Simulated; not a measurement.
# CrOCl (Pmmn): Hubbard U and Hund's J by constrained RPA

Wanted: the parameters of a Hubbard-Kanamori model for CrOCl (Pmmn).

Main program and level: unnamed code; non-magnetic LDA, then constrained RPA, plane waves, PAW.

Report form: the programs' logs are mostly left out.

## Step 1: Set-up

Symmetry: Pmmn, No. 59, orthorhombic system. The conventional cell has a = 3.190 Å, b = 3.867 Å, c = 7.952 Å, α = 90.00°, β = 90.00°, γ = 90.00°. Cr has 4 O at 1.98 to 2.03 Å and 2 Cl at 2.32 Å nearest. Nearest to Cl lie 2 Cr at 2.32 Å. Nearest to O lie 4 Cr at 1.98 to 2.03 Å. Farther neighbours and most contacts between anions are not listed.

The cell and positions are those that the Materials Project relaxed with its own functionals (PBE, PBE+U or r2SCAN), kept fixed. The program's search for lower electronic states was switched off, so nothing shows that the state found is the lowest. The default PAW set here is soft_2. Its files were made with PBE.

## Step 2: LDA bands and orbital weights

This step: DFT, LDA, plane waves, PAW.

input.yaml

```yaml
crystal:
  lattice:
    - [0.0, 2.2557241, -2.2557241]
    - [-3.86656054, 0.0, 0.0]
    - [0.0, 5.6232387, 5.6232387]
  atoms:
    - { symbol: Cr, position: [0.0, 0.0, 0.10604032] }
    - { symbol: Cr, position: [0.5, 0.5, 0.89395968] }
    - { symbol: Cl, position: [0.0, 0.5, 0.68142194] }
    - { symbol: Cl, position: [0.5, 0.0, 0.31857806] }
    - { symbol: O, position: [0.5, 0.0, 0.9478179] }
    - { symbol: O, position: [0.0, 0.5, 0.0521821] }
kpoints:
  mp_grid: { grid: [12, 8, 4] }
  band_path:
    path:
      - [[0.0, 0.0, 0.0], [0.5, 0.0, 0.0], [0.5, 0.5, 0.0], [0.0, 0.5, 0.0], [0.0, 0.0, 0.0], [0.0, 0.0, 0.5], [0.5, 0.0, 0.5], [0.5, 0.5, 0.5], [0.0, 0.5, 0.5], [0.0, 0.0, 0.5]]
      - [[0.5, 0.0, 0.0], [0.5, 0.0, 0.5]]
      - [[0.0, 0.5, 0.0], [0.0, 0.5, 0.5]]
      - [[0.5, 0.5, 0.0], [0.5, 0.5, 0.5]]
    npoints: 10
hamiltonian:
  xc: lda
scf:
  occupations: { method: gaussian, width: 0.08 }
  n_extra_bands: 24
  max_iter: 150
  lower_state_search: "off"
output:
  eigenvalues: true
  fatbands: true
  write_density: true
  write_potential: true
  elf: true
  volumetric_format: npy
```

Started as:

```
$ dft run input.yaml --threads 4 --pin off --max-ram 14745MiB --backend cpu --events-out ev --progress --plain --runs-dir out
```

Elapsed: 15 s, on 4 threads of Arm Neoverse V1, shared host; peak memory 0.74 GiB.

Electronic bands along the path, in eV, zero at the Fermi level:

| point | band 24 | band 25 | band 26 | band 27 | band 28 | band 29 | band 30 | band 31 |
| --- | --- | --- | --- | --- | --- | --- | --- | --- |
| Γ | -2.63 | -0.98 | -0.49 | -0.44 | -0.05 | 0.37 | 0.68 | 1.19 |
| halfway | -3.24 | -0.55 | -0.09 | -0.01 | 0.01 | 0.16 | 0.46 | 1.04 |
| X | -2.96 | -0.17 | -0.17 | 0.00 | 0.00 | 0.02 | 0.02 | 1.28 |
| halfway | -3.23 | -0.46 | -0.46 | 0.03 | 0.03 | 0.15 | 0.15 | 1.69 |
| S | -3.50 | -0.21 | -0.21 | 0.03 | 0.03 | 0.40 | 0.40 | 1.79 |
| halfway | -3.68 | -0.27 | -0.27 | 0.07 | 0.07 | 0.37 | 0.37 | 1.56 |
| Y | -3.11 | -0.64 | -0.64 | 0.11 | 0.11 | 0.46 | 0.46 | 2.05 |
| halfway | -2.90 | -0.52 | -0.47 | -0.38 | 0.06 | 0.14 | 0.25 | 1.82 |
| Γ | -2.63 | -0.98 | -0.49 | -0.44 | -0.05 | 0.37 | 0.68 | 1.19 |
| halfway | -2.66 | -0.98 | -0.49 | -0.43 | -0.05 | 0.33 | 0.72 | 1.16 |
| Z | -2.71 | -0.98 | -0.49 | -0.42 | -0.05 | 0.29 | 0.75 | 1.13 |
| halfway | -3.16 | -0.58 | -0.08 | -0.08 | 0.08 | 0.14 | 0.49 | 1.00 |
| U | -2.96 | -0.15 | -0.15 | -0.01 | -0.01 | 0.00 | 0.00 | 1.20 |
| halfway | -3.18 | -0.46 | -0.46 | 0.04 | 0.04 | 0.12 | 0.12 | 1.60 |
| R | -3.42 | -0.23 | -0.23 | 0.05 | 0.05 | 0.36 | 0.36 | 1.78 |
| halfway | -3.45 | -0.31 | -0.31 | 0.20 | 0.20 | 0.38 | 0.38 | 1.55 |
| T | -3.05 | -0.67 | -0.67 | 0.11 | 0.11 | 0.43 | 0.43 | 2.05 |
| halfway | -2.96 | -0.52 | -0.46 | -0.38 | 0.06 | 0.07 | 0.30 | 1.70 |
| Z | -2.71 | -0.98 | -0.49 | -0.42 | -0.05 | 0.29 | 0.75 | 1.13 |
| jump to X | -2.96 | -0.17 | -0.17 | 0.00 | 0.00 | 0.02 | 0.02 | 1.28 |
| halfway | -2.96 | -0.16 | -0.16 | -0.01 | -0.01 | 0.01 | 0.01 | 1.24 |
| U | -2.96 | -0.15 | -0.15 | -0.01 | -0.01 | 0.00 | 0.00 | 1.20 |
| jump to Y | -3.11 | -0.64 | -0.64 | 0.11 | 0.11 | 0.46 | 0.46 | 2.05 |
| halfway | -3.11 | -0.65 | -0.65 | 0.11 | 0.11 | 0.44 | 0.44 | 2.05 |
| T | -3.05 | -0.67 | -0.67 | 0.11 | 0.11 | 0.43 | 0.43 | 2.05 |
| jump to S | -3.50 | -0.21 | -0.21 | 0.03 | 0.03 | 0.40 | 0.40 | 1.79 |

Of the projections kept (Cr 3d, Cl 3p, O 2p), the largest for each band there; the rest of the weight can lie on other orbitals:

| point | band 24 | band 25 | band 26 | band 27 | band 28 | band 29 | band 30 | band 31 |
| --- | --- | --- | --- | --- | --- | --- | --- | --- |
| Γ | Cl 3p 0.64 | Cr 3d 1.00 | Cr 3d 0.93 | Cr 3d 0.73 | Cr 3d 1.00 | Cr 3d 0.81 | Cr 3d 0.72 | Cr 3d 0.76 |
| X | Cl 3p 0.85 | Cr 3d 0.71 | Cr 3d 0.71 | Cr 3d 0.95 | Cr 3d 0.95 | Cr 3d 0.94 | Cr 3d 0.94 | Cr 3d 0.75 |
| S | Cl 3p 0.87 | Cr 3d 0.89 | Cr 3d 0.89 | Cr 3d 0.90 | Cr 3d 0.90 | Cr 3d 0.79 | Cr 3d 0.79 | Cr 3d 0.65 |
| Y | Cl 3p 0.74 | Cr 3d 0.91 | Cr 3d 0.91 | Cr 3d 0.89 | Cr 3d 0.89 | Cr 3d 0.74 | Cr 3d 0.74 | Cr 3d 0.60 |
| Γ | Cl 3p 0.64 | Cr 3d 1.00 | Cr 3d 0.93 | Cr 3d 0.73 | Cr 3d 1.00 | Cr 3d 0.81 | Cr 3d 0.72 | Cr 3d 0.76 |
| Z | Cl 3p 0.64 | Cr 3d 1.00 | Cr 3d 0.95 | Cr 3d 0.73 | Cr 3d 1.00 | Cr 3d 0.83 | Cr 3d 0.71 | Cr 3d 0.77 |

Valence density in the ac plane at fractional y = 0.000, with atoms of Cr and Cl and O within 0.2 Å of it. It is the smooth field of the valence electrons, not physical close to the nuclei.

Values in e/Å³, 24 rows by 16 columns, each cell a mean:
```
 0  0  0  0  1  2  4  6  7  6  4  2  1  0  0  0
 0  0  0  0  1  2  4  6  7  6  4  2  1  0  0  0
 0  0  0  0  0  1  2  3  3  3  2  1  0  0  0  0
 0  0  0  0  0  0  0  1  1  1  0  0  0  0  0  0
 0  0  0  0  0  0  0  0  0  0  0  0  0  0  0  0
 0  0  0  0  0  0  0  0  0  0  0  0  0  0  0  0
 0  0  0  0  0  0  0  0  0  0  0  0  0  0  0  0
 0  0  0  0  0  0  0  0  0  0  0  0  0  0  0  0
 0  0  0  0  0  0  0  0  0  0  0  0  0  0  0  0
 0  0  0  0  0  0  0  0  0  0  0  0  0  0  0  0
 0  0  0  0  0  0  0  0  0  0  0  0  0  0  0  0
 0  0  0  0  0  0  0  0  0  0  0  0  0  0  0  0
 0  0  0  0  0  0  0  0  0  0  0  0  0  0  0  0
 0  0  0  0  0  0  1  1  1  1  1  0  0  0  0  0
 0  0  0  0  1  1  1  2  2  2  1  1  1  0  0  0
 0  0  0  0  1  2  2  1  0  1  2  2  1  0  0  0
 0  0  0  1  1  2  2  1  0  1  2  2  1  1  0  0
 0  0  0  1  1  1  2  2  2  2  2  1  1  1  0  0
 1  1  1  0  1  1  1  1  1  1  1  1  1  0  1  1
 6  5  2  1  0  0  0  0  0  0  0  0  0  1  2  5
17 14  7  3  1  0  0  0  0  0  0  0  1  3  7 14
20 16  9  3  1  0  0  0  0  0  0  0  1  3  9 16
 9  7  4  1  1  1  1  1  1  1  1  1  1  1  4  7
 2  1  1  1  1  1  2  3  3  3  2  1  1  1  1  1
```
Columns run along a (3.2 Å), rows up along c (8.0 Å). Atoms in or near the plane, at fractional coordinates: Cr at (0.00, 0.11), Cl at (0.50, 0.32), O at (0.50, 0.95).

Electrostatic potential energy in the ac plane at fractional y = 0.000, with atoms of Cr and Cl and O within 0.2 Å of it. With pseudopotentials it is smooth inside the atoms' cores, unlike the true potential.

Ten even steps from '_' (-44 eV) to '@' (12 eV), each cell a mean:
```
%%%%%%%%%%++..______..++%%%%%%%%
@@@@@@@@%%++::______::++%%@@@@@@
@@@@@@@@@@%%++------++%%@@@@@@@@
@@@@@@@@@@@@@@@@@@@@@@@@@@@@@@@@
@@@@@@@@@@@@@@@@@@@@@@@@@@@@@@@@
@@@@@@@@@@@@@@@@@@@@@@@@@@@@@@@@
@@@@@@@@@@@@@@@@@@@@@@@@@@@@@@@@
@@@@@@@@@@@@@@@@@@@@@@@@@@@@@@@@
@@@@@@@@@@@@@@@@@@@@@@@@@@@@@@@@
@@@@@@@@@@@@@@@@@@@@@@@@@@@@@@@@
@@@@@@@@@@@@@@@@@@@@@@@@@@@@@@@@
@@@@@@@@@@@@@@@@@@@@@@@@@@@@@@@@
@@@@@@@@@@@@@@@@@@@@@@@@@@@@@@@@
@@@@@@@@@@%%##******##%%@@@@@@@@
@@@@@@@@%%++--......--++%%@@@@@@
@@@@@@%%**::__________::**%%@@@@
@@@@@@%%**::__________::**%%@@@@
%%%%%%%%##++::..__..::++##%%%%%%
++****##%%####******####%%##****
::::--==**%%%%%%%%%%%%%%**==--::
......::++##%%@@@@@@%%##++::....
......::==##%%@@@@@@%%##==::....
....::==**%%%%%%%%%%%%%%**==::..
====++##%%##++------++##%%##++==
```
Columns run along a (3.2 Å; values clipped at the 3rd and 97th percentile), rows up along c (8.0 Å). Atoms in or near the plane, at fractional coordinates: Cr at (0.00, 0.11), Cl at (0.50, 0.32), O at (0.50, 0.95).

## Step 3: Constrained RPA: Cr t2g, bands v3 to c3, 6×4×2 mesh, medium accuracy

Constrained RPA screens the interaction with every transition except those inside the target bands, which a later many-body model would treat itself.

This step: constrained RPA on LDA, plane waves, PAW.

input.yaml, the sections that differ from step 2:

```yaml
kpoints:
  mp_grid: { grid: [12, 8, 4] }
output:
  crpa:
    kmesh: [6, 4, 2]
    target_bands: [v3, c3]
    projections: [{ species: Cr, l: d, shell: 3, orbitals: [dxz, dyz, dxy] }]
  local_orbitals:
    kmesh: [12, 8, 4]
    orbitals: [{ species: Cr, l: d, shell: 3, orbitals: [dxz, dyz, dxy] }]
    window: { bands: [v3, c3] }
    seedname: lo
# crystal, hamiltonian, scf: as in step 2
```

The job ended after 6.6 min (4 threads; peak memory 0.7 GiB; 26 min of CPU time).

This step gave:

* U: 2.915 eV
* U prime (inter-orbital): 2.026 eV
* J: 0.4240 eV
* bare V: 16.86 eV
* bare J: 0.5954 eV
* stated bound on U: 0.009653 eV
* U over bare V: 0.1729
* electrons in the window: 6.000
* head of the constrained inverse dielectric matrix: 0.1705
* least eigenvalue of the projection's overlap: 0.6363
* target functions: 6
* bands in the sums: 60
* r.m.s. miss of the model bands: 0.001729 eV
* width of the target bands: 1.732 eV
* weight of the projected orbitals in the window: 0.8585

On the Cr t2g shell, screening brings the on-site interaction from 16.9 eV down to U = 2.91 eV.

Kanamori averages over each shell's functions. Crpa shells, by row:

| site | element | shell | orbitals | U (eV) | U' (eV) | J (eV) | bare V (eV) | bare V' (eV) | bare J (eV) | bound on U (eV) |
| --- | --- | --- | --- | --- | --- | --- | --- | --- | --- | --- |
| 1 | Cr | 3D | 3 | 2.915 | 2.026 | 0.424 | 16.86 | 15.63 | 0.5954 | 0.009653 |
| 2 | Cr | 3D | 3 | 2.915 | 2.026 | 0.424 | 16.86 | 15.63 | 0.5954 | 0.009653 |

Density-density elements U_iijj, eV. U matrix, by row:

| orbital | Cr1 dxz | Cr1 dyz | Cr1 dxy | Cr2 dxz | Cr2 dyz | Cr2 dxy |
| --- | --- | --- | --- | --- | --- | --- |
| Cr1 dxz | 2.896 | 2.034 | 2.01 | 0.326 | 0.33 | 0.33 |
| Cr1 dyz | 2.034 | 2.953 | 2.034 | 0.33 | 0.333 | 0.333 |
| Cr1 dxy | 2.01 | 2.034 | 2.896 | 0.33 | 0.333 | 0.332 |
| Cr2 dxz | 0.326 | 0.33 | 0.33 | 2.896 | 2.034 | 2.01 |
| Cr2 dyz | 0.33 | 0.333 | 0.333 | 2.034 | 2.953 | 2.034 |
| Cr2 dxy | 0.33 | 0.333 | 0.332 | 2.01 | 2.034 | 2.896 |

Exchange elements U_ijji, eV. J matrix, by row:

| orbital | Cr1 dxz | Cr1 dyz | Cr1 dxy | Cr2 dxz | Cr2 dyz | Cr2 dxy |
| --- | --- | --- | --- | --- | --- | --- |
| Cr1 dxz | - | 0.424 | 0.423 | 0 | 0 | 0 |
| Cr1 dyz | 0.424 | - | 0.424 | 0 | 0 | 0 |
| Cr1 dxy | 0.423 | 0.424 | - | 0 | 0 | 0 |
| Cr2 dxz | 0 | 0 | 0 | - | 0.424 | 0.423 |
| Cr2 dyz | 0 | 0 | 0 | 0.424 | - | 0.424 |
| Cr2 dxy | 0 | 0 | 0 | 0.423 | 0.424 | - |

Projected local orbitals of the target window. The electronic bands at the labelled points (eV, zero at the Fermi level; # counts the bands kept):

| point | #1 | #2 | #3 | #4 | #5 | #6 |
| --- | --- | --- | --- | --- | --- | --- |
| Γ | -0.98 | -0.49 | -0.44 | -0.05 | 0.37 | 0.68 |
| halfway | -0.55 | -0.09 | -0.01 | 0.01 | 0.16 | 0.46 |
| X | -0.17 | -0.17 | 0.00 | 0.00 | 0.02 | 0.02 |
| halfway | -0.46 | -0.46 | 0.03 | 0.03 | 0.15 | 0.15 |
| S | -0.21 | -0.21 | 0.03 | 0.03 | 0.40 | 0.40 |
| halfway | -0.27 | -0.27 | 0.07 | 0.07 | 0.37 | 0.37 |
| Y | -0.64 | -0.64 | 0.11 | 0.11 | 0.46 | 0.46 |
| halfway | -0.52 | -0.47 | -0.38 | 0.06 | 0.14 | 0.25 |
| Γ | -0.98 | -0.49 | -0.44 | -0.05 | 0.37 | 0.68 |
| halfway | -0.98 | -0.49 | -0.43 | -0.05 | 0.33 | 0.72 |
| Z | -0.98 | -0.49 | -0.42 | -0.05 | 0.29 | 0.75 |
| halfway | -0.58 | -0.08 | -0.08 | 0.08 | 0.14 | 0.49 |
| U | -0.15 | -0.15 | -0.01 | -0.01 | 0.00 | 0.00 |
| halfway | -0.46 | -0.46 | 0.04 | 0.04 | 0.12 | 0.12 |
| R | -0.23 | -0.23 | 0.05 | 0.05 | 0.36 | 0.36 |
| halfway | -0.31 | -0.31 | 0.20 | 0.20 | 0.38 | 0.38 |
| T | -0.67 | -0.67 | 0.11 | 0.11 | 0.43 | 0.43 |
| halfway | -0.52 | -0.46 | -0.38 | 0.06 | 0.07 | 0.30 |
| Z | -0.98 | -0.49 | -0.42 | -0.05 | 0.29 | 0.75 |
| jump to X | -0.17 | -0.17 | 0.00 | 0.00 | 0.02 | 0.02 |
| halfway | -0.16 | -0.16 | -0.01 | -0.01 | 0.01 | 0.01 |
| U | -0.15 | -0.15 | -0.01 | -0.01 | 0.00 | 0.00 |
| jump to Y | -0.64 | -0.64 | 0.11 | 0.11 | 0.46 | 0.46 |
| halfway | -0.65 | -0.65 | 0.11 | 0.11 | 0.44 | 0.44 |
| T | -0.67 | -0.67 | 0.11 | 0.11 | 0.43 | 0.43 |
| jump to S | -0.21 | -0.21 | 0.03 | 0.03 | 0.40 | 0.40 |

The same for Kohn-Sham, solved directly:

| point | #1 | #2 | #3 | #4 | #5 | #6 |
| --- | --- | --- | --- | --- | --- | --- |
| Γ | -0.98 | -0.49 | -0.44 | -0.05 | 0.37 | 0.68 |
| X | -0.17 | -0.17 | 0.00 | 0.00 | 0.02 | 0.02 |
| S | -0.21 | -0.21 | 0.03 | 0.03 | 0.40 | 0.40 |
| Y | -0.64 | -0.64 | 0.11 | 0.11 | 0.46 | 0.46 |
| Γ | -0.98 | -0.49 | -0.44 | -0.05 | 0.37 | 0.68 |
| Z | -0.98 | -0.49 | -0.42 | -0.05 | 0.29 | 0.75 |
| U | -0.15 | -0.15 | -0.01 | -0.01 | 0.00 | 0.00 |
| R | -0.23 | -0.23 | 0.05 | 0.05 | 0.36 | 0.36 |
| T | -0.67 | -0.67 | 0.11 | 0.11 | 0.43 | 0.43 |
| Z | -0.98 | -0.49 | -0.42 | -0.05 | 0.29 | 0.75 |
| X | -0.17 | -0.17 | 0.00 | 0.00 | 0.02 | 0.02 |
| U | -0.15 | -0.15 | -0.01 | -0.01 | 0.00 | 0.00 |
| Y | -0.64 | -0.64 | 0.11 | 0.11 | 0.46 | 0.46 |
| T | -0.67 | -0.67 | 0.11 | 0.11 | 0.43 | 0.43 |

Onsite levels, by row:

| orbital | level less Fermi level (eV) |
| --- | --- |
| Cr1 dxz | -0.0246 |
| Cr1 dyz | -0.0894 |
| Cr1 dxy | -0.0246 |
| Cr2 dxz | -0.0246 |
| Cr2 dyz | -0.0894 |
| Cr2 dxy | -0.0246 |

Largest distinct elements between sites. Hoppings, by row:

| from | to | cell | distance (Å) | t (eV) |
| --- | --- | --- | --- | --- |
| Cr2 dyz | Cr2 dyz | -1 0 0 | 3.19 | -0.1143 |
| Cr2 dxy | Cr2 dxz | -1 0 0 | 3.19 | 0.1063 |
| Cr2 dxy | Cr2 dxz | 1 0 0 | 3.19 | 0.0895 |
| Cr2 dxz | Cr2 dxy | 0 1 0 | 3.867 | 0.0846 |
| Cr1 dxz | Cr2 dxz | 0 -1 -1 | 3.021 | -0.0756 |
| Cr2 dyz | Cr1 dxz | 0 0 1 | 3.021 | -0.0725 |
| Cr1 dxz | Cr2 dxy | -1 -1 -1 | 3.021 | 0.062 |
| Cr1 dyz | Cr1 dyz | 2 0 0 | 6.38 | -0.0531 |
| Cr2 dxz | Cr2 dxz | 0 1 0 | 3.867 | -0.0467 |
| Cr1 dyz | Cr2 dxy | 0 0 -1 | 3.021 | -0.0431 |
| Cr1 dxy | Cr1 dxy | 0 -2 0 | 7.733 | 0.0371 |
| Cr1 dxy | Cr1 dxy | -1 0 0 | 3.19 | 0.0318 |

## Step 4: Constrained RPA: Cr d, bands v3 to c7, 6×4×2 mesh, medium accuracy

input.yaml, the sections that differ from step 3:

```yaml
output:
  crpa:
    kmesh: [6, 4, 2]
    target_bands: [v3, c7]
    projections: [{ species: Cr, l: d, shell: 3 }]
  local_orbitals:
    kmesh: [12, 8, 4]
    orbitals: [{ species: Cr, l: d, shell: 3 }]
    window: { bands: [v3, c7] }
    seedname: lo
# crystal, kpoints, hamiltonian, scf: as in step 3
```

Run time: 16 min. Hardware: 4 threads; peak memory 0.86 GiB; 63 min of CPU time.

This step gave:

| Property | Result |
| --- | --- |
| U | 4.129 eV |
| U prime (inter-orbital) | 3.223 eV |
| J | 0.4380 eV |
| bare V | 17.36 eV |
| bare J | 0.5683 eV |
| stated bound on U | 0.007978 eV |
| U over bare V | 0.2378 |
| electrons in the window | 6.000 |
| head of the constrained inverse dielectric matrix | 0.2562 |
| least eigenvalue of the projection's overlap | 0.5932 |
| target functions | 10 |
| bands in the sums | 68 |
| r.m.s. miss of the model bands | 1.76e-4 eV |
| width of the target bands | 3.604 eV |
| weight of the projected orbitals in the window | 0.7789 |

On the Cr d shell, screening brings the on-site interaction from 17.4 eV down to U = 4.13 eV.

(Continued in part 2 of 2.)

[Paths, hosts, dates, memory and timing lines, banners, echoed tables and standing remarks are left out of the program output.]

[Logs are printed without paths, hosts, clocks, repeated set-up lines and the standing remarks that a program may print on its own settings, such as how far it seeks lower states.]

[Runs of the session that timed out or met a known fault of the program may be left out.]

[Hosts, paths, dates, database ids (printed as entryN), source tags and the programs' standing remarks are cut or masked in the printed files.]
